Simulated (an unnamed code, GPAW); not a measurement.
# 1T-PtSeTe under Ga2SeTe, AA': converging a work function, part 3 of 3

Aim: the settings at which the work function of 1T-PtSeTe under Ga2SeTe, AA' stops moving. Where a layer proves gapped, the work function hangs on where the smearing puts the Fermi level, and the band edges take its place.

GPAW 26.7.0 and the unnamed code; unnamed-code plane waves; layer without images along its normal, relaxation of atoms and in-plane cell, with D3(BJ) dispersion (the session's first sound run).

So far, upper work function (eV): step 3 (plane waves, PBE) 4.94; step 6 (cutoff 700 eV) 4.94; step 9 (k mesh 14×14) 4.95.

## (10) Scheme Methfessel-Paxton of order 0 (Gaussian), smearing 0.1 (continued)

Level of this step: GPAW, PAW setups; slab in vacuum (GPAW).

The electrostatic potential energy of an electron (without an applied field's), less the Fermi level, planar mean oscillates, so the rows of the table below give means over windows of 1 Å about each position, cut where the curve ends. Its maxima inside the range that stand out by 2 % of the span (Å: eV): 7.7: -8.20, 9.0: -7.59, 11.1: 3.48, 13.5: -6.52, 15.3: 2.09, 16.9: -7.90. Its minima: 7.0: -17.4, 8.4: -13.7, 9.6: -14.5, 12.7: -17.0, 14.1: -8.75, 16.5: -9.11, 17.6: -14.9.

The electrostatic potential energy of an electron (without an applied field's), less the Fermi level, planar mean by z; means over each step:

```tsv
z (Å)	electrostatic potential energy of an electron (without an applied field's), less the Fermi level, planar mean (eV)
0	4.29
1	4.14
2	4.14
3	4.14
4	4.12
5	3.82
6	-0.312
7	-13.9
8	-10.7
9	-9.91
10	-7.73
11	2.91
12	-4.24
13	-12.3
14	-7.22
15	0.594
16	-3.32
17	-9.60
18	-7.09
19	3.93
20	4.90
21	4.95
22	4.95
23	4.95
24	4.92
```

The highest filled level lies 0.235 eV under the Fermi level, so the ionisation energy from the upper face is 4.953 + 0.235 = 5.188 eV, against 5.185 eV in the base run.

## (11) All levels side by side

The series side by side:

```tsv
no.	run	upper ionisation energy (eV)
1	pw	5.185
2	cutoff 700	5.184
3	k mesh 14×14	5.175
4	scheme Methfessel-Paxton of order 0 (Gaussian), smearing 0.1	5.188
```

## (12) Without the dipole layer

The dipole layer is taken out and the cell repeats along the normal.

Contents of run.py:

```python
import json
import numpy as np
from ase import Atoms
from gpaw import GPAW, PW

slab = Atoms(
    ['Te', 'Pt', 'Se', 'Te', 'Ga', 'Ga', 'Se'],
    positions=[
        [1.94504, 1.12297, 7.00000],
        [0.00000, -0.00000, 8.40468],
        [-0.00000, 2.24594, 9.68241],
        [0.00000, -0.00000, 12.68595],
        [-0.00000, 2.24594, 14.05673],
        [-0.00000, 2.24594, 16.49982],
        [0.00000, -0.00000, 17.62524]],
    cell=[[3.89008, -0.0, 0.0], [-1.94504, 3.36891, 0.0], [0.0, 0.0, 24.6252]],
    pbc=[True, True, True])

slab.calc = GPAW(mode=PW(400), xc='PBE', kpts={'size': (9, 9, 1), 'gamma': True},
                 occupations={'name': 'fermi-dirac', 'width': 0.05}, nbands='140%',
                 convergence={'density': 1e-05}, maxiter=200,
                 symmetry={'tolerance': 1e-3}, txt='slab.txt')
result = {}
energy = slab.get_potential_energy()
fermi = slab.calc.get_fermi_level()
v = slab.calc.get_electrostatic_potential().mean((0, 1)) - fermi
n = slab.calc.get_pseudo_density().mean((0, 1))
L = slab.cell[2, 2]
z = np.arange(len(v)) * L / len(v)
low, high = slab.positions[:, 2].min(), slab.positions[:, 2].max()
below, above = np.interp([low - 4.8, high + 4.8], z, v)
slopes = [np.interp(x, z, np.gradient(v, z)) for x in (low - 4.8, high + 4.8)]
eps = np.array([[slab.calc.get_eigenvalues(k, s) for k in range(len(slab.calc.get_ibz_k_points()))]
                for s in range(slab.calc.get_number_of_spins())]) - fermi
top, bottom = eps[eps < 0].max(), eps[eps > 0].min()
dipole = slab.get_dipole_moment()[2]
print(f'energy {energy:.4f} eV, Fermi level {fermi:.4f} eV, dipole {dipole:.5f} e A')
print(f'potential 4.8 A off the faces, from the Fermi level: lower {below:.4f} eV, upper {above:.4f} eV')
print(f'slope of the potential there: lower {slopes[0]:.5f}, upper {slopes[1]:.5f} eV/A')
print(f'nearest levels on the mesh: {top:.4f} and {bottom:.4f} eV')
print('magnetic moment', round(slab.get_magnetic_moment(), 3))
result.update(energy=energy, fermi=fermi, dipole=dipole, below=below, above=above, slopes=slopes, edges=[top, bottom],
              z=z.tolist(), v=v.tolist(), n=n.tolist(), positions=slab.positions.tolist(),
              forces=slab.get_forces(apply_constraint=False).tolist(), moments=slab.get_magnetic_moments().tolist())
json.dump(result, open('result.json', 'w'))
```

Launch:

```sh
$ OMP_NUM_THREADS=1 OPENBLAS_NUM_THREADS=1 python run.py
```

Output:

```text
energy -28.3817 eV, Fermi level 1.2895 eV, dipole -0.11882 e A
potential 4.8 A off the faces, from the Fermi level: lower 4.3745 eV, upper 4.6657 eV
slope of the potential there: lower -0.06645, upper -0.06611 eV/A
nearest levels on the mesh: -0.2514 and 0.2188 eV
magnetic moment 0.0
```

The run finished. A setting was moved off its sound value on purpose, so it serves as a test and not as the result.

The fault put into the input: no dipole layer on a slab with a dipole, so the vacuum potential tilts and no work function is defined (dipole = false and pbc_z = true).

The two runs compared:

```tsv
quantity	this run	sound run	difference
dipole along the normal (e·Å)	-0.11882	-0.059080	-0.0597
```

One result that differs is the dipole along the normal, -0.119 e·Å against -0.0591 e·Å.

## (13) Side by side

Results are gathered.

This step: comparison of work functions, dipole (GPAW 26.7.0).

Ladder, by row:

```tsv
step	code	work function, upper (eV)	work function, lower (eV)	dipole (e Å)
pw	GPAW	4.944	4.14	-0.05908
ecut200	GPAW	4.947	4.111	-0.06057
ecut300	GPAW	4.945	4.133	-0.05992
ecut700	GPAW	4.942	4.141	-0.05888
k3	GPAW	5.095	4.011	-0.07925
k5	GPAW	4.89	4.194	-0.05123
k14	GPAW	4.954	4.147	-0.0593
smear	GPAW	4.953	4.143	-0.05948
nodip	GPAW	-	-	-0.1188
```

## (14) Outcome

```json
{
 "work function, upper and lower face (Fermi level placed in the gap by the smearing)": "4.944 and 4.140 eV",
 "ionisation energy from the upper face (highest filled level on the mesh)": "5.19 eV",
 "electron affinity from the upper face (lowest empty Kohn-Sham level on the mesh)": "4.74 eV",
 "dipole along the normal": "-0.0591 e Å"
}
```

What this shows: With plane waves and PBE the ionisation energy from the upper face is 5.19 eV and the Kohn-Sham electron affinity 4.74 eV. The two faces differ by 0.80 eV, the step that the slab's dipole makes (e p/(ε0 A) gives 0.82 eV), so the dipole layer is needed. The levels nearest the Fermi level on the mesh lie 0.449 eV apart, so the slab is gapped there: the smearing puts the Fermi level inside the gap, and from either face the ionisation energy is the work function plus 0.24 eV. Both are Kohn-Sham levels on the mesh, and semilocal gaps are too small, so the affinity tends to come out too large and the ionisation energy too small. Work functions of a gapped slab move with the place of the Fermi level in the gap; over the runs without a planted fault the highest filled level on the mesh lies 5.18 (k14) to 5.32 eV (k3) under the upper vacuum level. The layers' spacing was relaxed with a D3(BJ) dispersion term, which the later single points do not need. With elements this heavy, spin-orbit coupling can move band edges by tenths of an eV. The two layers were forced onto one 1×1 cell, so each is strained from its own lattice constant, in some pairs by much; the numbers describe this forced stack. The layer's cell and atoms come from the relaxation; spin-orbit coupling and temperature are left out.

[Logs are printed without paths, hosts, clocks, repeated set-up lines and the standing remarks that a program may print on its own settings, such as how far it seeks lower states.]

[Hosts, paths, dates, database ids (printed as entryN), source tags and the programs' standing remarks are cut or masked in the printed files.]
